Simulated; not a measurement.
## Localised basis functions on AlP(100) slab, H on both faces (108 atoms)

The cell holds 108 atoms: 36 Al, 36 P and 36 H. Cell: a = 11.589 Å, b = 11.589 Å, c = 21.292 Å, α = 90.0°, β = 90.0°, γ = 90.0°. It derives from AlP (zinc-blende). zinc-blende AlP (a = 5.463 A), (100) slab of 8 atomic planes, 3 x 3 surface cells, H on the broken bonds of both faces, 10 A of vacuum; displaced by a Gaussian of 0.02 A. Regions: slab, 72 atoms (36 Al and 36 P); hydrogen, 36 atoms (36 H). Vacuum lies along c.

| Quantity | Value |
| --- | --- |
| method | Kohn-Sham DFT, PBE, PAW (set soft_2), plane waves (and 4 further levels or steps) |
| program | unnamed code |
| settings of one run | cutoff 420 eV, 1×1×1 k-mesh, Fermi-Dirac occupations, smearing width 0.025 eV, threads 4, repeats 1×1×1, PAW set soft 2 |
| cost | 11 runs, 50 min in all on 4 threads of Arm Neoverse V2, shared host (the runs of this entry) |
| notes | One k-point samples the zone, so gaps and level spacings can miss the band edges. The program’s warnings: xc potential rough in thin density. 7 levels are partly filled by over 2 % (at Γ alone), and the list of levels jumps by 1.0 eV between -1.57 and -0.56 eV: the Fermi level sits among few, sparse states, as at a band edge, among defect levels or in a metal whose levels bunch into shells on a coarse mesh. The geometry was built by rule, was displaced at random and isn’t relaxed at this level: its force components are 0.45 eV/Å r.m.s. Beside vacuum, support functions can miss their usual error bounds without a warning. Only the Γ point is sampled, in a cell whose shortest periodic width is 12 Å, which is coarse for a cell with partly filled levels. |
| free energy per atom | -436.4758 eV/atom |
| r.m.s. force component | 0.4476 eV/Å |
| wall time of the 11 DFT runs | 50 min |

Against plane waves at 420 eV, the forces differ by 1.3 meV/Å (0.30 %) with support functions medium. At 108 atoms the fastest of the runs at a preset level, support functions low, takes roughly 8.5 times the time of plane waves (whose run also made extra analyses, so the like-for-like ratio is larger), in 62 SCF cycles against 27.

[Hosts, paths, dates, database ids (printed as entryN), source tags and the programs' standing remarks are cut or masked in the printed files.]
